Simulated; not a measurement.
# Ba on W(100): change of the work function, part 2 of 6

Wanted: Δφ(θ) for Ba/W(100), starting from the top site.

Plane-wave DFT, PBE, built-in PAW (the session's first sound run).

So far, work function, upper face (eV): step 2 (the clean slab) 4.14.

### 3. Adsorbate added, coverage 0.25 ML

System of this step: BaW20 (Ba/W(100)). The cell holds 21 atoms: 20 W and 1 Ba. Cell: a = 6.320 Å, b = 6.320 Å, c = 28.184 Å, α = 90.0°, β = 90.0°, γ = 90.0°. Vacuum lies along c.

The clean slab as it ended is repeated in the plane and the adsorbate is set on one face; the cell's size fixes the coverage, and the k-mesh shrinks with it to keep the sampling density about even. Adsorbate and upper layers relax, since the dipole depends on the height.

The input, input.yaml:

```yaml
crystal:
  lattice:
    - [6.32, 0.0, 0.0]
    - [0.0, 6.32, 0.0]
    - [0.0, 0.0, 28.1843886847]
  atoms:
    - { symbol: W, position: [0.0, 0.0, 0.3193257126] }
    - { symbol: W, position: [0.25, 0.25, 0.3753851154] }
    - { symbol: W, position: [0.0, 0.0, 0.4313359278] }
    - { symbol: W, position: [0.25, 0.25, 0.489640193] }
    - { symbol: W, position: [0.0, 0.0, 0.5402241949] }
    - { symbol: W, position: [0.0, 0.5, 0.3193257126] }
    - { symbol: W, position: [0.25, 0.75, 0.3753851154] }
    - { symbol: W, position: [0.0, 0.5, 0.4313359278] }
    - { symbol: W, position: [0.25, 0.75, 0.489640193] }
    - { symbol: W, position: [0.0, 0.5, 0.5402241949] }
    - { symbol: W, position: [0.5, 0.0, 0.3193257126] }
    - { symbol: W, position: [0.75, 0.25, 0.3753851154] }
    - { symbol: W, position: [0.5, 0.0, 0.4313359278] }
    - { symbol: W, position: [0.75, 0.25, 0.489640193] }
    - { symbol: W, position: [0.5, 0.0, 0.5402241949] }
    - { symbol: W, position: [0.5, 0.5, 0.3193257126] }
    - { symbol: W, position: [0.75, 0.75, 0.3753851154] }
    - { symbol: W, position: [0.5, 0.5, 0.4313359278] }
    - { symbol: W, position: [0.75, 0.75, 0.489640193] }
    - { symbol: W, position: [0.5, 0.5, 0.5402241949] }
    - { symbol: Ba, position: [0.0, 0.0, 0.6806742874] }
kpoints:
  mp_grid: { grid: [5, 5, 1] }
hamiltonian:
  xc: pbe
scf:
  occupations: { method: fermi_dirac, width: 0.1 }
  convergence: { dr2_threshold: 1.0e-08 }
efield:
  axis: 3
  dipole_correction: true
  ramp_position: 0.97
  ramp_width: 0.06
relax:
  f_tol: 0.02
  max_steps: 60
  constraints: [{ sites: [0, 1, 5, 6, 10, 11, 15, 16] }]
output:
  bader: true
  dos: { projected: true, e_range: [-8, 4] }
  write_potential: true
  write_density: true
  volumetric_format: npy
  elf: true
```

The run is started by

```sh
$ dft run input.yaml --threads 4 --pin off --max-ram 12288MiB --backend cpu --events-out ev --progress --plain --runs-dir out
```

Numbers of over 12 decimals in the logs are rounded to 6 here.

What it wrote:

```text
[...]
Crystal: 21 atoms, lattice volume = 1125.752 Å³
Basis set: ecut = 420 eV, 22075 PW (Γ), exchange–correlation on 90×90×384 points (8 copies of the dense FFT grid, shifted against one another)
Bands: 174, of which v1, the nominal top of the filled ones, is band 145 counted from 1 (144 counted from 0)
Symmetry: 8 space group operations
[...]
k-points: 6 of 25
[...]
SCF iter   1: F=—  HF=-213630.951679 eV  |F-HF|=—  |Δ(HF+E_count)|=         —  Δρ=2.74e-2  dr2=5.14e2  ethr=1.77e-3  p=0.975 e·Å  D=1.57e-1 V/Å  ΔV_dip=-4.42 eV  dr2_dipole=3.99e2  V_vac-E_F(+/−)=0.48/4.90 eV  ⟨swp⟩=14.5  Hψ=6169  notcnv=0
[...]
SCF iter  14: F=-213625.515822 eV  HF=-213625.515822 eV  |F-HF|=1.14e-9  |Δ(HF+E_count)|=   1.11e-8  Δρ=3.76e-7  dr2=4.92e-9  ethr=3.45e-12  p=0.377 e·Å  D=6.06e-2 V/Å  ΔV_dip=-1.71 eV  dr2_dipole=6.76e-11  V_vac-E_F(+/−)=2.54/4.25 eV  ⟨swp⟩=12.3  Hψ=7710  notcnv=0
SCF 1 converged in 14 iterations: F = -213625.515822 eV  dr2 = 4.92e-9
[...]
relax step   1: F+E_penalty+E_count = -213625.51582155 eV  Δ(F+E_penalty+E_count) = +0.000e0 eV  max|allowed force component| = 1.006e0 eV/Å  Δτ_max = 0.0000 Å  (14 SCF iters, accepted)
[...]
iter 1 solved again at ethr=8.58e-5 eV; its pass at ethr=3.10e-3 eV (dr2=2.49e-1 eV) is discarded
[...]
SCF iter  11: F=-213625.658765 eV  HF=-213625.658765 eV  |F-HF|=1.69e-9  |Δ(HF+E_count)|=   2.47e-9  Δρ=2.92e-7  dr2=3.48e-9  ethr=3.45e-12  p=0.398 e·Å  D=6.40e-2 V/Å  ΔV_dip=-1.80 eV  dr2_dipole=1.92e-11  V_vac-E_F(+/−)=2.44/4.25 eV  ⟨swp⟩=12.2  Hψ=7808  notcnv=0
SCF 2 converged in 11 iterations: F = -213625.658765 eV  dr2 = 3.48e-9
[...]
relax step   2: F+E_penalty+E_count = -213625.65876508 eV  Δ(F+E_penalty+E_count) = -1.429e-1 eV  max|allowed force component| = 1.085e0 eV/Å  Δτ_max = 0.1567 Å  (11 SCF iters, accepted)
SCF iter   1: F=—  HF=-213625.960931 eV  |F-HF|=—  |Δ(HF+E_count)|=         —  Δρ=3.10e-3  dr2=8.22e-1  ethr=9.16e-4  p=0.398 e·Å  D=6.40e-2 V/Å  ΔV_dip=-1.80 eV  dr2_dipole=5.87e-2  V_vac-E_F(+/−)=2.46/4.26 eV  ⟨swp⟩=7.2  Hψ=2640  notcnv=0
[...]
SCF iter  11: F=-213625.922531 eV  HF=-213625.922531 eV  |F-HF|=1.51e-9  |Δ(HF+E_count)|=   6.11e-9  Δρ=2.57e-7  dr2=2.29e-9  ethr=3.45e-12  p=0.423 e·Å  D=6.79e-2 V/Å  ΔV_dip=-1.91 eV  dr2_dipole=1.37e-10  V_vac-E_F(+/−)=2.33/4.24 eV  ⟨swp⟩=11.5  Hψ=7739  notcnv=0
SCF 3 converged in 11 iterations: F = -213625.922531 eV  dr2 = 2.29e-9
relax step   3: F+E_penalty+E_count = -213625.92253057 eV  Δ(F+E_penalty+E_count) = -2.638e-1 eV  max|allowed force component| = 1.056e0 eV/Å  Δτ_max = 0.1951 Å  (11 SCF iters, accepted)
[...]
relax step   4: F+E_penalty+E_count = -213626.12975754 eV  Δ(F+E_penalty+E_count) = -2.072e-1 eV  max|allowed force component| = 9.040e-1 eV/Å  Δτ_max = 0.1950 Å  (10 SCF iters, accepted)
[...]
relax step   5: F+E_penalty+E_count = -213626.27952578 eV  Δ(F+E_penalty+E_count) = -1.498e-1 eV  max|allowed force component| = 6.222e-1 eV/Å  Δτ_max = 0.1920 Å  (10 SCF iters, accepted)
[...]
relax step   6: F+E_penalty+E_count = -213626.37245022 eV  Δ(F+E_penalty+E_count) = -9.292e-2 eV  max|allowed force component| = 3.907e-1 eV/Å  Δτ_max = 0.1994 Å  (10 SCF iters, accepted)
[...]
relax step   7: F+E_penalty+E_count = -213626.40425830 eV  Δ(F+E_penalty+E_count) = -3.181e-2 eV  max|allowed force component| = 1.675e-1 eV/Å  Δτ_max = 0.1947 Å  (10 SCF iters, accepted)
SCF iter   1: F=—  HF=-213626.413552 eV  |F-HF|=—  |Δ(HF+E_count)|=         —  Δρ=1.30e-3  dr2=2.92e-1  ethr=2.99e-4  p=0.469 e·Å  D=7.54e-2 V/Å  ΔV_dip=-2.12 eV  dr2_dipole=9.91e-2  V_vac-E_F(+/−)=2.11/4.23 eV  ⟨swp⟩=3.3  Hψ=1655  notcnv=0
[...]
SCF iter   9: F=-213626.407198 eV  HF=-213626.407198 eV  |F-HF|=1.37e-9  |Δ(HF+E_count)|=   1.43e-8  Δρ=4.68e-7  dr2=8.61e-9  ethr=3.45e-12  p=0.470 e·Å  D=7.55e-2 V/Å  ΔV_dip=-2.13 eV  dr2_dipole=7.05e-10  V_vac-E_F(+/−)=2.12/4.24 eV  ⟨swp⟩=9.5  Hψ=9419  notcnv=0
SCF 8 converged in 9 iterations: F = -213626.407198 eV  dr2 = 8.61e-9
relax step   8: F+E_penalty+E_count = -213626.40719798 eV  Δ(F+E_penalty+E_count) = -2.940e-3 eV  max|allowed force component| = 1.713e-2 eV/Å  Δτ_max = 0.0283 Å  (9 SCF iters, accepted)
NSCF: frozen V_eff on 6 k-points
[...]
SCF converged after 9 iterations
Free energy (F): -213626.407198 eV
[...]
Internal energy: -213625.616761 eV  (E = F + TS)
E sigma→0 (E₀):  -213626.011980 eV
Entropy (-TS):   -0.790437 eV (-37.640 meV/atom)
Fermi energy:    4.646235 eV
Dipole field:    D = 0.075517 V/Å  (p = 0.469813 e·Å, saw-weighted, corrected)
Work function:   Φ+ = 2.1160 eV   Φ− = 4.2444 eV
[...]
--- Forces (eV/Å), atoms counted from 1 ---
  atom   1  W      0.00000000     0.00000000     1.26438264
  atom   2  W     -0.01591783    -0.01591783    -1.25730425
  atom   3  W     -0.00000000    -0.00000000    -0.00604784
  atom   4  W      0.00811712     0.00811712     0.01424755
  atom   5  W      0.00000000     0.00000000     0.00521264
  atom   6  W      0.00000000    -0.00000000     1.24269756
  atom   7  W     -0.01591783     0.01591783    -1.25730425
  atom   8  W     -0.00000000     0.00000000    -0.00720523
  atom   9  W      0.00811712    -0.00811712     0.01424755
  atom  10  W     -0.00000000     0.00000000     0.01713284
  atom  11  W      0.00000000    -0.00000000     1.24269756
  atom  12  W      0.01591783    -0.01591783    -1.25730425
  atom  13  W     -0.00000000     0.00000000    -0.00720523
  atom  14  W     -0.00811712     0.00811712     0.01424755
  atom  15  W      0.00000000    -0.00000000     0.01713284
  atom  16  W      0.00000000     0.00000000     1.22310918
  atom  17  W      0.01591783     0.01591783    -1.25730425
  atom  18  W     -0.00000000     0.00000000    -0.01134490
  atom  19  W     -0.00811712    -0.00811712     0.01424755
  atom  20  W     -0.00000000     0.00000000    -0.00175464
  atom  21  Ba    -0.00000000    -0.00000000    -0.00654889
  max |Σ_I F_I| component: 3.17e-5 eV/Å
--- Band table (eV; the first three rows and the last of 6) ---
  k-point 0: bands = [... 141 lower, 4.6906, 4.6906, 4.7010, 4.7068, 4.7622, 4.7622, 4.8135, 5.1302, ... 25 higher]
  k-point 1: bands = [... 141 lower, 4.3671, 4.6319, 4.6660, 4.8591, 4.8633, 4.9774, 5.1295, 5.1793, ... 25 higher]
  k-point 2: bands = [... 141 lower, 4.3749, 4.5829, 4.5984, 4.6484, 4.7156, 5.0523, 5.0814, 5.0896, ... 25 higher]
  k-point 5: bands = [... 141 lower, 4.3225, 4.3268, 4.3861, 4.4341, 4.4462, 4.4799, 4.5554, 4.5925, ... 25 higher]
--- Relaxed structure (8 steps of the walk, 8 accepted, 0 SCFs on fresh bases) ---
  F+E_penalty+E_count = -213626.40719798 eV   max|allowed force component| = 1.713e-2 eV/Å
  atoms:
    - { symbol: W, position: [0.0, 0.0, 0.319326] }
    - { symbol: W, position: [0.250000, 0.250000, 0.375385] }
    - { symbol: W, position: [1.5268078177035768e-19, 0, 0.431512] }
    - { symbol: W, position: [0.251773, 0.251773, 0.489345] }
    - { symbol: W, position: [-8.769839591969995e-19, 0, 0.539212] }
    - { symbol: W, position: [0.0, 0.500000, 0.319326] }
    - { symbol: W, position: [0.250000, 0.75, 0.375385] }
    - { symbol: W, position: [1.7762719511490705e-19, 0.500000, 0.431541] }
    - { symbol: W, position: [0.251773, 0.748227, 0.489345] }
    - { symbol: W, position: [1.066334274496409e-18, 0.500000, 0.541455] }
    - { symbol: W, position: [0.500000, 0.0, 0.319326] }
    - { symbol: W, position: [0.75, 0.250000, 0.375385] }
    - { symbol: W, position: [0.500000, 0, 0.431541] }
    - { symbol: W, position: [0.748227, 0.251773, 0.489345] }
    - { symbol: W, position: [0.500000, 0, 0.541455] }
    - { symbol: W, position: [0.500000, 0.500000, 0.319326] }
    - { symbol: W, position: [0.75, 0.75, 0.375385] }
    - { symbol: W, position: [0.500000, 0.500000, 0.431363] }
    - { symbol: W, position: [0.748227, 0.748227, 0.489345] }
    - { symbol: W, position: [0.500000, 0.500000, 0.540956] }
    - { symbol: Ba, position: [-3.395632142413148e-17, 0, 0.641484] }
--- Bader charges: 21 sites ---
  site symbol  charge [e]  shift [e]
     0      W     -0.0814     0.0000
     1      W      0.0595     0.0000
     2      W      0.0627     0.0000
     3      W      0.0462     0.0000
     4      W     -0.4298     0.0000
     5      W     -0.0842     0.0000
     6      W      0.0594     0.0000
     7      W      0.0623     0.0000
     8      W      0.0462     0.0000
     9      W     -0.2711     0.0000
    10      W     -0.0842     0.0000
    11      W      0.0595     0.0000
    12      W      0.0623     0.0000
    13      W      0.0462     0.0000
    14      W     -0.2712     0.0000
    15      W     -0.0852     0.0000
    16      W      0.0594     0.0000
    17      W      0.0750     0.0000
    18      W      0.0462     0.0000
    19      W     -0.1847     0.0000
    20     Ba      0.8071     0.0000
  estimated error of the sums over rays = 6.7e-4 e
```

Elapsed: 8 min, on 4 threads of Arm Neoverse V1, shared host; peak memory 4.2 GiB; 32 min of CPU time.

Step by step:

```csv
step,energy less that of the first step (eV),largest force component (eV/Å)
1,0.0000,1.0062
2,-0.1429,1.0852
3,-0.4067,1.0561
4,-0.6139,0.9040
5,-0.7637,0.6222
6,-0.8566,0.3907
7,-0.8884,0.1675
8,-0.8914,0.0171
```

The run keeps the 8 symmetry operations that it works with, so distortions that break them were not tested.

The atoms that moved most (Å):

```
atom      dx      dy      dz  length
Ba21   0.000   0.000  -1.105   1.105
 W15   0.000   0.000   0.035   0.035
 W10   0.000   0.000   0.035   0.035
  W5   0.000   0.000  -0.029   0.029
 W20   0.000   0.000   0.021   0.021
  W4   0.011   0.011  -0.008   0.018
  W9   0.011  -0.011  -0.008   0.018
 W14  -0.011   0.011  -0.008   0.018
```

The relaxed structure:

```cif
data_structure
_symmetry_space_group_name_H-M 'P 1'
_symmetry_Int_Tables_number 1
_cell_length_a 6.3200
_cell_length_b 6.3200
_cell_length_c 28.1844
_cell_angle_alpha 90.000
_cell_angle_beta 90.000
_cell_angle_gamma 90.000
_cell_volume 1125.75
loop_
_atom_site_label
_atom_site_type_symbol
_atom_site_fract_x
_atom_site_fract_y
_atom_site_fract_z
_atom_site_occupancy
W1 W 0.00000 0.00000 0.31933 1
W2 W 0.25000 0.25000 0.37539 1
W3 W 0.00000 0.00000 0.43151 1
W4 W 0.25177 0.25177 0.48934 1
W5 W 0.00000 0.00000 0.53921 1
W6 W 0.00000 0.50000 0.31933 1
W7 W 0.25000 0.75000 0.37539 1
W8 W 0.00000 0.50000 0.43154 1
W9 W 0.25177 0.74823 0.48934 1
W10 W 0.00000 0.50000 0.54145 1
W11 W 0.50000 0.00000 0.31933 1
W12 W 0.75000 0.25000 0.37539 1
W13 W 0.50000 0.00000 0.43154 1
W14 W 0.74823 0.25177 0.48934 1
W15 W 0.50000 0.00000 0.54145 1
W16 W 0.50000 0.50000 0.31933 1
W17 W 0.75000 0.75000 0.37539 1
W18 W 0.50000 0.50000 0.43136 1
W19 W 0.74823 0.74823 0.48934 1
W20 W 0.50000 0.50000 0.54096 1
Ba21 Ba 0.00000 0.00000 0.64148 1
```

Numbers from this step:

| Item | Value |
| --- | --- |
| energy at zero smearing | -213626.0120 eV |
| work function, upper face | 2.116 eV |
| work function, lower face | 4.244 eV |
| dipole along the normal | 0.4698 e·Å |
| step between the vacuum levels | -2.128 eV |

Running mean over 1.58 Å of the planar mean; the ramp of the sawtooth is left out. The electron's electrostatic potential energy less the Fermi level by z:

```
z (Å)  electron's electrostatic potential energy less the Fermi level (eV)
    4                                                                 4.24
    5                                                                 4.23
    6                                                                 4.15
    7                                                                 3.41
    8                                                                -2.56
    9                                                                -11.3
   10                                                                -12.3
   11                                                                -12.6
   12                                                                -12.6
   13                                                                -12.2
   14                                                                -13.3
   15                                                                -12.8
   16                                                                -5.23
   17                                                                0.669
   18                                                                -1.41
   19                                                               -0.248
   20                                                                 1.58
   21                                                                 2.00
   22                                                                 2.09
   23                                                                 2.11
   24                                                                 2.12
   25                                                                 2.12
```

The density of states has structure finer than the step of the table below, so its rows give means over 0.5 eV, whole bins alone (the curve runs from -8 to 1.95 eV). Peaks (eV: height): -4.12: 39.6, -3.07: 41.4, -2.50: 47.0, -2.23: 41.7, -0.27: 39.9, 1.08: 72.0, 1.47: 47.1.

The density of states by energy, zero at the Fermi level; means over each step:

energy (eV), density of states (states/eV a cell) and a bar:
```
     -7.5        0.9 
     -7.0        2.6 ##
     -6.5        3.1 ##
     -6.0        6.4 ######
     -5.5        7.7 ########
     -5.0       14.9 ################
     -4.5       13.5 ##############
     -4.0       25.2 ###########################
     -3.5       13.1 ##############
     -3.0       21.8 #######################
     -2.5       27.6 ##############################
     -2.0       24.4 ##########################
     -1.5       23.2 #########################
     -1.0       14.5 ###############
     -0.5       22.8 #########################
      0.0       23.6 #########################
      0.5       21.3 #######################
      1.0       25.3 ###########################
      1.5       27.0 #############################
```

Projected DOS per atom over height of the atomic layer and energy from the Fermi level. Layers: W4 W4 W4 W4 W4 Ba from below.

Ten even steps from '_' (0.00 states/eV) to '@' (2.19 states/eV), each cell a mean:
```
**++++==--..
##--==--==..
**::==::++..
++..::::**..
@@..::..@@::
@@--..--##..
--::..::==::
**====--++..
++==++==++__
##****++##__
==**++##==__
--++==++--__
::==--==::__
++**++++++__
..::----::__
..==++==..__
__::--::..__
__..::..____
____________
______..____
____________
____________
```
Columns: height of the atomic layer (Å) from 9 to 18.1 (not evenly spaced); rows upwards: energy from the Fermi level (eV) from -7.96 to 1.95.

Electrostatic potential energy in the ca plane at fractional y = 0.000, with atoms of W and Ba within 0.2 Å of it. With pseudopotentials it is smooth inside the atoms' cores, unlike the true potential.

Ten even steps from '0' (-61 eV) to '9' (8 eV), each cell a mean:
```
00148996200168984001488643234799999999999999
32479998532589996424789854346899999999999999
77899999877899998878999986678999999999999999
99999999999999999999999998889999999999999999
99999999999999999999999999999999999999999999
77899999877899999877899999999999999999999999
32479998532589997423689999999999999999999999
00148996200168985100379999999999999999999999
00048996100158984000379999999999999999999999
10268997410379986201589999999999999999999999
65689998755789998656799999999999999999999999
88999999988999999988999999999999999999999999
99999999999999999999999999999999999999999999
88999999988999999889999988788999999999999999
55689998755789998656899875557899999999999999
10258997310379985102588743335799999999999999
00048996100158983000378642234789999999999999
```
Columns run along c (16.0 Å, from fractional 0.31 to 0.88 of the cell; values clipped at the 3rd and 97th percentile), rows up along a (6.3 Å). Atoms in or near the plane, at fractional coordinates: W at (0.32, 0.00), W at (0.43, 0.00), W at (0.54, 0.00), W at (0.32, 0.50), W at (0.43, 0.50), W at (0.54, 0.50), Ba at (0.64, 0.00).

Valence density in the ca plane at fractional y = 0.000, with atoms of W and Ba within 0.2 Å of it. It is the smooth field of the valence electrons, not physical close to the nuclei.

Ten even steps from '0' (0.0 e/Å³) to '9' (5.1 e/Å³), each cell a mean:
```
99830001699720014998300122122000000000000000
45310000255310001454100012221000000000000000
11100000011000000110000001110000000000000000
00000000000000000000000000000000000000000000
00000000000000000000000000000000000000000000
11100000011000000111000000000000000000000000
46410000255310001454100000000000000000000000
99830001699720003899400000000000000000000000
98930001799820003989500000000000000000000000
78620001488510002687300000000000000000000000
22210000122100001222000000000000000000000000
00000000000000000000000000000000000000000000
00000000000000000000000000000000000000000000
00000000000000000000000000000000000000000000
23210000122100001232000011211000000000000000
79620001488510003797200122221000000000000000
98930001799820014989400121012000000000000000
```
Columns run along c (16.0 Å, from fractional 0.31 to 0.88 of the cell), rows up along a (6.3 Å). Atoms in or near the plane, at fractional coordinates: W at (0.32, 0.00), W at (0.43, 0.00), W at (0.54, 0.00), W at (0.32, 0.50), W at (0.43, 0.50), W at (0.54, 0.50), Ba at (0.64, 0.00).

ELF in the ca plane at fractional y = 0.000, with atoms of W and Ba within 0.2 Å of it. It is the smooth field of the valence electrons, not physical close to the nuclei.

Ten even steps from '0' (0.00) to '9' (0.87), each cell a mean:
```
64752433754733425647622784159841122321100000
76534543466534533666422599899731122221000000
22334554322234543222343368997421122221000000
33454445433454455433454223443111222210000000
33454445433454455433455310000011222100000000
33334554322234553322233320000011111000000000
77634543466534543566422222111111100000000000
64752433754732425746721222222111100000000000
41652423732732425614721222222211000000000000
77743532677733534777621222211111100000000000
44334553344334543344323321000011110000000000
22345455322344454322344310000011221100000000
44454445544554455544454211221111222110000000
22345455322344454322343236775311122211000000
44434543344334543444332489999621122221000000
76743532677733435767522696479731122321100000
41652423732732426515612782039841122321100000
```
Columns run along c (16.0 Å, from fractional 0.31 to 0.88 of the cell), rows up along a (6.3 Å). Atoms in or near the plane, at fractional coordinates: W at (0.32, 0.00), W at (0.43, 0.00), W at (0.54, 0.00), W at (0.32, 0.50), W at (0.43, 0.50), W at (0.54, 0.50), Ba at (0.64, 0.00).

The relaxation took 8 steps and lowered the energy by 0.89 eV; the largest force on the free atoms ends at 0.017 eV/Å.

By hand: a sheet of dipoles makes a step −p/(ε₀A) in the electron's potential. With e/ε₀ = 180.95 V·Å, p = 0.4698 e·Å and A = 39.94 Å², that is −180.95 × (0.4698) / 39.94 = -2.128 eV, and the two vacuum levels of the run differ by -2.128 eV.

The covered face has 2.12 eV, -2.02 eV against the clean one; the bare back face has moved by -0.01 eV, a measure of how thin the slab is.

[end of part 2 of 6]

[Logs are printed without paths, hosts, clocks, repeated set-up lines and the standing remarks that a program may print on its own settings, such as how far it seeks lower states.]

[Hosts, paths, dates, database ids (printed as entryN), source tags and the programs' standing remarks are cut or masked in the printed files.]

[Maps of the electrostatic potential energy from the program leave out the sawtooth potential of an applied field or a dipole correction, so their vacuum need not be flat; planar profiles and work functions include it.]

[The density of states shown here was stored with 400 of the rows of the run's finer table, so its peaks can read low, often by over a quarter, or be missed, and its means over a window can be off by a tenth or more.]
